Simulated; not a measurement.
## WS2 monolayer (2H): vibrational entropy S against temperature, fitted and tested on a withheld row

System: WS2 monolayer (2H), 1 W and 2 S in the cell. Cell as run: a = 3.125, b = 3.125, c = 30.000 Å, angles 90.0, 90.0, 120.0°, 3 atoms. From the study “WS2 monolayer (2H): phonons and vibrational spectra”.

Method: DFT LDA, scalar-relativistic, plane waves, PAW. Settings shared by all rows: cutoff 420 eV, 12×12×1 k-mesh, 6×6×1 q-mesh, fixed occupations. Values taken over the cell's volume include its vacuum. The program's warnings: phonon interpolation lacks quadrupole term. Without the field, the optical modes at Γ span 299 to 443 cm⁻¹. In a sheet or slab the interpolated bending branch near Γ is rough, since the rotational sum rule isn't imposed. Spin-orbit coupling is left out, which can matter for the heavy elements here. The starting cell was built on a prototype and not taken from a measurement. These are harmonic frequencies at zero temperature: anharmonic shifts, linewidths and thermal expansion are left out.

Harmonic thermodynamic functions per atom, from the density of states. Interpolated from a 6×6×1 q mesh.

The table, with one value held back:

```tsv
temperature (K)	vibrational entropy S (J/mol-atom/K)
0	0.00
100	5.79
200	14.88
300	22.72
400	?
500	34.15
600	38.45
700	42.15
800	45.38
900	48.25
1000	50.83
```

**Question.** What vibrational entropy S should the row at temperature = 400 K hold? Fit a suitable law to the other rows.

**Law.** At high temperature the harmonic entropy is S = 3R [ln(T/θ₀) + 1] + b/T², with kθ₀ the geometric mean of ħω, so S − 3R ln T is a straight line in 1/T² (3R = 24.943 J/(mol K), T in K). Only rows from 300 K up are used. In symbols, S − 3R ln T = c0 + c1 (10⁴/T²), with vibrational entropy S in J/mol-atom/K.

**Fit.** Least squares on 7 rows: the means are 0.0338953 for 10⁴/T² and -121.005 for S − 3R ln T; the sums about the means are Sxx = 0.00758787 and Sxy = 0.143776. So c1 = Sxy/Sxx = 18.9482 and c0 = -121.005 − c1 × 0.0338953 = -121.648.

```tsv
temperature (K)	10⁴/T²	S − 3R ln T	computed	fit	computed − fit
300	0.11111	-119.5517	22.72	22.729	-0.009
500	0.04	-120.8635	34.15	34.123	0.027
600	0.027778	-121.1112	38.45	38.440	0.010
700	0.020408	-121.2562	42.15	42.145	0.005
800	0.015625	-121.3569	45.38	45.385	-0.005
900	0.012346	-121.4249	48.25	48.261	-0.011
1000	0.01	-121.4729	50.83	50.844	-0.014
```

The intercept is 3R (1 − ln θ₀), so θ₀ = exp(1 − c0/3R) = 357 K, or 248 cm⁻¹.

**Prediction.** At temperature = 400 K, 10⁴/T² = 0.0625, the fit gives S − 3R ln T = -120.4637, so the law predicts 28.984 J/mol-atom/K. The computed value is 29.01 J/mol-atom/K, 0.026 above the prediction (0.1 % of it). The row lies between fitted rows, so this is an interpolation.

Cost of the run (DFPT phonons, LDA, WS2, 3 atoms, k-mesh 12×12×1, cutoff 420 eV, q-mesh 6×6×1): 6 min of wall time on 8 threads of AMD EPYC 7R43 (Zen 3), shared host.

[Logs are printed without paths, hosts, clocks, repeated set-up lines and the standing remarks that a program may print on its own settings, such as how far it seeks lower states.]

[Hosts, paths, dates, database ids (printed as entryN), source tags and the programs' standing remarks are cut or masked in the printed files.]
